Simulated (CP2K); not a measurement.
Consider 1-propanol at its PBE geometry (Å).

```xyz
12

C    -1.2389    0.6705    0.3838
C    -0.5195   -0.4656   -0.3471
C     0.9891   -0.2775   -0.4134
O     1.5122   -0.2944    0.9327
H    -2.3254    0.5098    0.3992
H    -1.0493    1.6369   -0.1071
H    -0.8898    0.7484    1.4210
H    -0.7301   -1.4280    0.1446
H    -0.8919   -0.5533   -1.3802
H     1.2264    0.6856   -0.9026
H     1.4463   -1.0852   -1.0122
H     2.4709   -0.1471    0.8814
```

Method: CP2K XAS_TDP, all-electron GAPW, PBEh(45%), aug-cc-pVDZ, TDA, GW2X-corrected core level, no relativity.

Question: Predict the bright core excitations at the C K edge.

Leading lines: C1 290.50 eV, C2 289.88 eV and C3 291.04 eV. The leading line of an atom is its first one with 35 % of the strongest within 2.5 eV of its lowest line over the strength cut. Core ionisation energies at this level: C2 291.86, C3 293.44 and C1 291.73 eV.

The first six lines of each atom computed with a strength over 0.0015:

```tsv
atom	energy (eV)	states	strength, one atom	above the computed threshold
C1 (bonded to C and 3 H)	289.86	1	0.0055	
	290.50	1	0.0156	
	290.69	1	0.0085	
	290.78	1	0.0016	
	291.24	1	0.0086	
	291.70	1	0.0050	
C2 (bonded to 2 C and 2 H)	289.88	1	0.0102	
	290.57	1	0.0155	
	290.74	1	0.0023	
	291.39	1	0.0044	
	291.94	1	0.0025	yes
	292.07	1	0.0022	yes
C3 (bonded to C, O and 2 H)	291.04	1	0.0199	
	291.87	1	0.0116	
	291.98	1	0.0219	
	293.09	1	0.0120	
	293.24	1	0.0061	
	293.31	1	0.0066
```

Lines are vertical, at one geometry, with no vibrational structure. GW2X ionisation energies and lines can be off by 1 to 2 eV either way, and a good line position may hide errors that cancel. These values hold no scalar relativity, about 0.1 eV for C 1s. Rydberg lines, and the discretised continuum above threshold, depend on the basis and the box.

Cost of the run (CP2K, core-level spectrum, PBEh(45%), all-electron, C3H8O, 12 atoms, basis aug-cc-pVDZ): 24 s of wall time on 2 threads of Arm Neoverse V2, shared host.

[Banner, clock and machine lines of the logs are left out without a mark of their own.]

[Logs are printed without paths, hosts, clocks, repeated set-up lines and the standing remarks that a program may print on its own settings, such as how far it seeks lower states.]

[Hosts, paths, dates, database ids (printed as entryN), source tags and the programs' standing remarks are cut or masked in the printed files.]
